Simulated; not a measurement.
**GeCl2 (model cell, started as fluorite): following an unstable mode**

Which phase does GeCl2 (model cell, started as fluorite) fall into along its unstable mode, and how much energy does it gain?

Main program and level: unnamed code; DFT PBEsol, scalar-relativistic, plane waves, PAW.

This is a report of a sequence of runs, with most program output left out.

The structure was built from a prototype and need not be the compound's stable phase.

## (1) Set-up

It takes space group Fm-3m (No. 225, cubic). Conventional cell: a = 6.490 Å, b = 6.490 Å, c = 6.490 Å, α = 90.00°, β = 90.00°, γ = 90.00°. Nearest to Ge lie 8 Cl at 2.81 Å. Cl has 4 Ge at 2.81 Å nearest. Farther neighbours and most contacts between anions are not listed.

## (2) Phonons on a q mesh

The cell comes from relaxations at this level that are not shown. Stability and thermal properties need the whole zone. Linear response on a 4×4×4 q mesh gives force constants as far as a supercell of that size would, and the tensors from the zone-centre run are typed in so that the long-range dipole term is interpolated apart.

input.yaml

```yaml
crystal:
  lattice:
    - [0.0, 3.2449479433, 3.2449479433]
    - [3.2449479433, 0.0, 3.2449479433]
    - [3.2449479433, 3.2449479433, 0.0]
  atoms:
    - { symbol: Ge, position: [0.0, 0.0, 0.0] }
    - { symbol: Cl, position: [0.25, 0.25, 0.25] }
    - { symbol: Cl, position: [0.75, 0.75, 0.75] }
kpoints:
  mp_grid: { grid: [8, 8, 8] }
hamiltonian:
  xc: pbesol
scf:
  occupations: { method: fixed }
output:
  eigenvalues: true
phonons:
  method: dfpt
  qmesh: [4, 4, 4]
  temperatures: { t_max: 1000, t_step: 50 }
  qpath:
    path:
      - [[0.0, 0.0, 0.0], [0.5, 0.0, 0.5], [0.625, 0.25, 0.625]]
      - [[0.375, 0.375, 0.75], [0.0, 0.0, 0.0], [0.5, 0.5, 0.5], [0.5, 0.25, 0.75], [0.5, 0.0, 0.5]]
    npoints: 10
  non_analytic_term:
    high_frequency_dielectric_tensor: [[6.1697, 0.0, 0.0], [0.0, 6.1697, 0.0], [0.0, 0.0, 6.1697]]
    born_effective_charges:
      - { species: Ge, tensor: [[4.0617, 0.0, 0.0], [0.0, 4.0617, 0.0], [0.0, 0.0, 4.0617]] }
      - { species: Cl, tensor: [[-2.0309, 0.0, 0.0], [0.0, -2.0309, 0.0], [0.0, 0.0, -2.0309]] }
      - { species: Cl, tensor: [[-2.0309, 0.0, 0.0], [0.0, -2.0309, 0.0], [0.0, 0.0, -2.0309]] }
    source: "zone-centre run at this cell"
```

Launch:

```bash
$ dft run input.yaml --threads 4 --pin off --max-ram 7168MiB --backend cpu --events-out ev --progress --plain --runs-dir out
```

Wall time 2.1 min (4 threads of Arm Neoverse V2, shared host); peak memory 1.6 GiB.

This step gave:

* gap on the k-mesh: 2.408 eV
* volume per atom: 22.78 Å³
* sum-rule residual before enforcement: 3.26e-5 eV/Å²
* lowest frequency on the path: -82.60 cm⁻¹
* point group: m-3m
* highest frequency on the path or at a solved wavevector: 233.7 cm⁻¹
* highest optical mode at the zone centre (no LO-TO term): 197.7 cm⁻¹
* lowest optical zone-centre mode: -57.92 cm⁻¹
* lowest mode on the q mesh (acoustic modes at Γ apart): -78.61 cm⁻¹

Frequencies (cm⁻¹) solved at each irreducible wavevector; negative means imaginary. Frequencies by wavevector, by row:

| q in reciprocal lattice units | star | mode 1 | mode 2 | mode 3 | mode 4 | mode 5 | mode 6 | mode 7 | mode 8 | mode 9 |
| --- | --- | --- | --- | --- | --- | --- | --- | --- | --- | --- |
| 0 0 0 | 1 | -57.9 | -57.9 | -57.9 | 0 | 0 | 0 | 197.7 | 197.7 | 197.7 |
| 0 0 0.25 | 8 | -62 | -62 | 70.6 | 70.6 | 79 | 172.6 | 184.7 | 184.7 | 209.4 |
| 0 0 -0.5 | 4 | -72.2 | -72.2 | 87.7 | 112.2 | 112.2 | 162.7 | 164.9 | 164.9 | 187.2 |
| 0 0.25 0.25 | 6 | -78.6 | -78.6 | 28.1 | 28.1 | 123.1 | 143.3 | 185.6 | 185.6 | 228.3 |
| 0 0.25 -0.5 | 24 | -76.2 | -61.8 | 59.7 | 85.8 | 88 | 138.9 | 165.7 | 173.7 | 220.8 |
| 0 0.25 -0.25 | 12 | -76.4 | -64.4 | 47.1 | 106.3 | 126.9 | 134 | 153 | 182.2 | 213.3 |
| 0 -0.5 -0.5 | 3 | -78.3 | -78.3 | -61 | 44.5 | 44.5 | 166.2 | 167.3 | 167.3 | 233.7 |
| 0.25 -0.5 -0.25 | 6 | -73.4 | -37.4 | 19.9 | 87.7 | 87.7 | 137 | 137 | 180.5 | 227.7 |

Interpolated from a 4×4×4 q mesh, with the LO-TO term (at Γ the limit along the path; where Γ stands inside the path, tables give the limit on arrival). The phonon branches at the labelled points (cm⁻¹):

| point | branch 1 | branch 2 | branch 3 | branch 4 | branch 5 | branch 6 | branch 7 | branch 8 | branch 9 |
| --- | --- | --- | --- | --- | --- | --- | --- | --- | --- |
| Γ | -58 | -58 | 0 | 0 | 0 | 198 | 198 | 198 | 224 |
| halfway | -79 | -79 | 28 | 28 | 123 | 143 | 186 | 186 | 228 |
| X | -78 | -78 | -61 | 45 | 45 | 166 | 167 | 167 | 234 |
| halfway | -77 | -63 | -56 | 44 | 63 | 159 | 165 | 169 | 232 |
| U | -74 | -52 | 39 | 48 | 97 | 140 | 157 | 172 | 228 |
| jump to K | -74 | -52 | 39 | 48 | 97 | 140 | 157 | 172 | 228 |
| halfway | -75 | -56 | 34 | 101 | 103 | 154 | 172 | 190 | 209 |
| Γ | -58 | -58 | 0 | 0 | 0 | 198 | 198 | 198 | 224 |
| halfway | -62 | -62 | 71 | 71 | 79 | 173 | 185 | 185 | 209 |
| L | -72 | -72 | 88 | 112 | 112 | 163 | 165 | 165 | 187 |
| halfway | -72 | -59 | 67 | 88 | 111 | 140 | 151 | 177 | 215 |
| W | -73 | -37 | 20 | 88 | 88 | 137 | 137 | 180 | 228 |
| halfway | -76 | -51 | -43 | 36 | 78 | 151 | 158 | 174 | 231 |
| X | -78 | -78 | -61 | 45 | 45 | 166 | 167 | 167 | 234 |

Symmetry leaves 8 wavevectors to solve. The lowest mode among them, the acoustic zeros apart, lies at q = (0, 0.25, 0.25) and is imaginary, 78.6i cm⁻¹, so the energy falls along it. Between them the interpolated path dips to 83i cm⁻¹.

## (3) The mode frozen in, largest atomic shift 0 Å

The mode followed lies at q = (0, -0.5, -0.5) with frequency 78.3i cm⁻¹ and is 2-fold degenerate, one of the unstable modes though not the softest. At small amplitude the distorted cell has space group no. 59 by a symmetry search on the positions. The undistorted cell that holds it gives the zero of energy on the same k mesh.

System of this step: GeCl2 (model cell, started as fluorite). Symmetry: Fm-3m, No. 225, cubic system. Conventional cell: a = 6.490 Å, b = 6.490 Å, c = 6.490 Å, α = 90.00°, β = 90.00°, γ = 90.00°. Nearest to Ge lie 8 Cl at 2.81 Å. Cl has 4 Ge at 2.81 Å nearest. Farther neighbours and most contacts between anions are not listed.

input.yaml

```yaml
crystal:
  lattice:
    - [0.0, -3.2449479433, -3.2449479433]
    - [0.0, 3.2449479433, -3.2449479433]
    - [6.4898958866, 0.0, 0.0]
  atoms:
    - { symbol: Ge, position: [0.5, 0.5, 0.5] }
    - { symbol: Ge, position: [0.0, 0.0, 0.0] }
    - { symbol: Cl, position: [0.0, 0.5, 0.75] }
    - { symbol: Cl, position: [0.5, 0.0, 0.25] }
    - { symbol: Cl, position: [0.0, 0.5, 0.25] }
    - { symbol: Cl, position: [0.5, 0.0, 0.75] }
kpoints:
  mp_grid: { grid: [6, 6, 4] }
hamiltonian:
  xc: pbesol
scf:
  occupations: { method: gaussian, width: 0.02 }
output:
  forces: true
  stress: true
  eigenvalues: true
```

The job ended after 1.6 s (4 threads; peak memory 0.47 GiB).

This step gave:

```
pressure                         : -0.007050 GPa
energy from the undistorted cell : 0 meV/atom
```

At this level the gap is 2.41 eV on the k-mesh of the self-consistent run, which can miss the band edges.

## (4) The mode frozen in, largest atomic shift 0.32 Å

The atoms are moved along the unstable eigenvector, the largest shift by 0.32 Å, with the cell fixed.

input.yaml, the sections that differ from step 3:

```yaml
crystal:
  lattice:
    - [0.0, -3.2449479433, -3.2449479433]
    - [0.0, 3.2449479433, -3.2449479433]
    - [6.4898958866, 0.0, 0.0]
  atoms:
    - { symbol: Ge, position: [0.4302687828, 0.5, 0.5] }
    - { symbol: Ge, position: [0.0697312172, 0.0, 0.0] }
    - { symbol: Cl, position: [0.0138791402, 0.5, 0.75] }
    - { symbol: Cl, position: [0.4861208598, 0.0, 0.25] }
    - { symbol: Cl, position: [0.0138791402, 0.5, 0.25] }
    - { symbol: Cl, position: [0.4861208598, 0.0, 0.75] }
# kpoints, hamiltonian, scf, output: as in step 3
```

Run time: 2.6 s. Hardware: 4 threads; peak memory 0.53 GiB.

Numbers from this step:

| Property | Result |
| --- | --- |
| pressure | 1.958 GPa |
| gap on the k-mesh | 2.398 eV |
| energy from the undistorted cell | -15.46 meV/atom |

The energy, extrapolated to zero smearing, is -15.46 meV/atom against the undistorted cell.

The run ends at a pressure of 1.96 GPa, with forces up to 0.17 eV/Å.

## (5) Energy along the mode, all amplitudes (two of the runs are shown above)

An imaginary frequency means negative curvature, so the energy should fall and then rise again as anharmonic terms take over.

This step gave:

| Quantity | Value |
| --- | --- |
| depth at the lowest point sampled | 15.46 meV/atom |
| largest atomic shift at that point | 0.32 Å |

Table of energy from the parent by largest atomic shift:

| largest atomic shift (Å) | energy from the parent (meV/atom) |
| --- | --- |
| 0.000 | 0 |
| 0.040 | -0.451 |
| 0.080 | -1.76 |
| 0.140 | -5.04 |
| 0.220 | -10.6 |
| 0.320 | -15.5 |
| 0.450 | -6.36 |
| 0.600 | 51.1 |

Displacement at unit largest shift by atom:

```csv
atom,x (Å),y (Å),z (Å),size
Ge1,0.000,0.707,0.707,1.000
Ge2,0.000,-0.707,-0.707,1.000
Cl3,0.000,-0.141,-0.141,0.199
Cl4,0.000,0.141,0.141,0.199
Cl5,0.000,-0.141,-0.141,0.199
Cl6,0.000,0.141,0.141,0.199
```

The lowest of the steps tried is at 0.32 Å, 15.5 meV/atom below the parent; the bottom of the well need not coincide with a step.

## (6) Relaxing from the distorted cell

Starting from the lowest point found, all atoms and the cell are let go, so that strain and other modes of the same symmetry can join in.

input.yaml: that of step 4 with these lines changed.

```diff
@@ -17,3 +17,3 @@
 scf:
-  occupations: { method: gaussian, width: 0.02 }
+  occupations: { method: fixed }
 output:
@@ -22 +22,6 @@
   eigenvalues: true
+relax:
+  adjacent_minimum: "off"
+  f_tol: 0.002
+  max_steps: 120
+  cell: { stress_tol: 0.03 }
```

Wall time 49 s (4 threads); peak memory 0.59 GiB; 3.2 min of CPU time.

Step by step:

| step | energy less that of the first step (eV) | largest force component (eV/Å) | pressure (GPa) | volume (Å³) |
| --- | --- | --- | --- | --- |
| 1 | 0.0000 | 0.1177 | 1.96 | 136.67 |
| 2 | -0.0453 | 0.3091 | -0.96 | 146.66 |
| 3 | -0.1172 | 0.2365 | -1.01 | 150.23 |
| 4 | -0.1662 | 0.0978 | 0.07 | 150.50 |
| 5 | -0.1804 | 0.1200 | 0.65 | 155.64 |
| 6 | -0.1880 | 0.0068 | -0.05 | 155.98 |
| 7 | -0.1881 | 0.0011 | 0.00 | 155.64 |
| 8* | -0.1992 | 0.0021 | 0.13 | 155.64 |
| 9 | -0.2033 | 0.0140 | 0.19 | 156.13 |
| 10 | -0.2078 | 0.0105 | 0.11 | 158.88 |
| 11 | -0.2087 | 0.0047 | 0.11 | 159.94 |
| 12 | -0.2091 | 0.0048 | 0.00 | 161.86 |
| 13 | -0.2091 | 0.0062 | 0.00 | 162.30 |
| 14 | -0.2091 | 0.0010 | 0.00 | 162.06 |
| 15* | -0.2100 | 0.0012 | 0.00 | 162.06 |

Relaxation steps marked * repeat the geometry before them on a plane-wave basis chosen anew for their cell, so energy and pressure can jump there. Relaxation step 13 was tried and not accepted.

The run keeps the 8 symmetry operations that it works with, so distortions that break them were not tested.

| cell as run | before | after | change |
| --- | --- | --- | --- |
| a (Å) | 4.589 | 5.611 | +22.3 % |
| b (Å) | 4.589 | 4.354 | -5.1 % |
| c (Å) | 6.490 | 6.634 | +2.2 % |
| volume (Å³/atom) | 22.78 | 27.01 | +18.6 % |

The atoms that moved most (Å, as changes of fractional coordinates times the final cell):

```
atom      dx      dy      dz  length
 Ge2   0.000  -0.357  -0.357   0.505
 Ge1   0.000   0.357   0.357   0.505
 Cl4  -0.031   0.019   0.019   0.040
 Cl5   0.031  -0.019  -0.019   0.040
 Cl6   0.031   0.019   0.019   0.040
 Cl3  -0.031  -0.019  -0.019   0.040
```

The relaxed structure:

```cif
data_structure
_symmetry_space_group_name_H-M 'P 1'
_symmetry_Int_Tables_number 1
_cell_length_a 5.6109
_cell_length_b 4.3541
_cell_length_c 6.6336
_cell_angle_alpha 90.000
_cell_angle_beta 90.000
_cell_angle_gamma 90.000
_cell_volume 162.06
loop_
_atom_site_label
_atom_site_type_symbol
_atom_site_fract_x
_atom_site_fract_y
_atom_site_fract_z
_atom_site_occupancy
Ge1 Ge 0.34035 0.50000 0.50000 1
Ge2 Ge 0.15965 0.00000 0.00000 1
Cl3 Cl 0.01858 0.50000 0.74539 1
Cl4 Cl 0.48142 0.00000 0.24539 1
Cl5 Cl 0.01858 0.50000 0.25461 1
Cl6 Cl 0.48142 0.00000 0.75461 1
```

This step gave:

* pressure: 7.01e-4 GPa
* gap on the k-mesh: 2.611 eV
* volume per atom: 27.01 Å³

The distorted start has space group Pmmn; the relaxation ends in Pmmn.

## (7) The new phase in its own primitive cell

The relaxed structure is symmetrised, reduced to its primitive cell and relaxed tightly, as its phonons need.

input.yaml

```yaml
crystal:
  lattice:
    - [4.3540923013, 0.0, 0.0]
    - [0.0, 6.6335559376, 0.0]
    - [0.0, 0.0, 5.6108568268]
  atoms:
    - { symbol: Ge, position: [0.5, 0.5, 0.0903473285] }
    - { symbol: Ge, position: [0.0, 0.0, 0.9096526715] }
    - { symbol: Cl, position: [0.5, 0.2546060248, 0.7685834359] }
    - { symbol: Cl, position: [0.0, 0.7546060248, 0.2314165641] }
    - { symbol: Cl, position: [0.5, 0.7453939752, 0.7685834359] }
    - { symbol: Cl, position: [0.0, 0.2453939752, 0.2314165641] }
kpoints:
  mp_grid: { grid: [6, 4, 4] }
hamiltonian:
  xc: pbesol
scf:
  occupations: { method: fixed }
output:
  forces: true
  stress: true
  eigenvalues: true
relax:
  adjacent_minimum: "off"
  f_tol: 0.001
  max_steps: 60
  cell: { stress_tol: 0.01 }
```

The job ended after 23 s (4 threads; peak memory 0.56 GiB).

The steps of the relaxation:

```
step  energy less that of the first step (eV)  largest force component (eV/Å)  pressure (GPa)  volume (Å³)
   1                                   0.0000                          0.0018            0.00       162.06
   2                                   0.0000                          0.0016            0.01       162.19
   3                                   0.0000                          0.0022            0.01       162.50
   4                                   0.0000                          0.0024           -0.02       162.80
   5                                  -0.0001                          0.0030            0.00       162.93
   6                                  -0.0001                          0.0030            0.00       162.93
   7                                  -0.0001                          0.0009            0.00       162.86
   8                                  -0.0001                          0.0007            0.00       162.91
  9*                                  -0.0001                          0.0007            0.00       162.91
```

Relaxation steps marked * repeat the geometry before them on a plane-wave basis chosen anew for their cell, so energy and pressure can jump there.

The run keeps the 8 symmetry operations that it works with, so distortions that break them were not tested.

```csv
"conventional cell, symmetrised",before,after,change
a (Å),4.354,4.337,-0.4 %
b (Å),6.634,6.638,+0.1 %
c (Å),5.611,5.658,+0.8 %
volume (Å³/atom),27.01,27.15,+0.5 %
```

Numbers from this step:

```yaml
pressure: 0.001772 GPa
gap_on_the_k_mesh: 2.625 eV
volume_per_atom: 27.15 Å³
direct_gap_on_mesh: 3.192 eV
```

The largest force component left is 0.72 meV/Å and the pressure is 0.002 GPa, within the tolerances set. The cell now holds 27.15 Å³/atom.

(Continued in part 2 of 2.)

[Logs are printed without paths, hosts, clocks, repeated set-up lines and the standing remarks that a program may print on its own settings, such as how far it seeks lower states.]

[Hosts, paths, dates, database ids (printed as entryN), source tags and the programs' standing remarks are cut or masked in the printed files.]
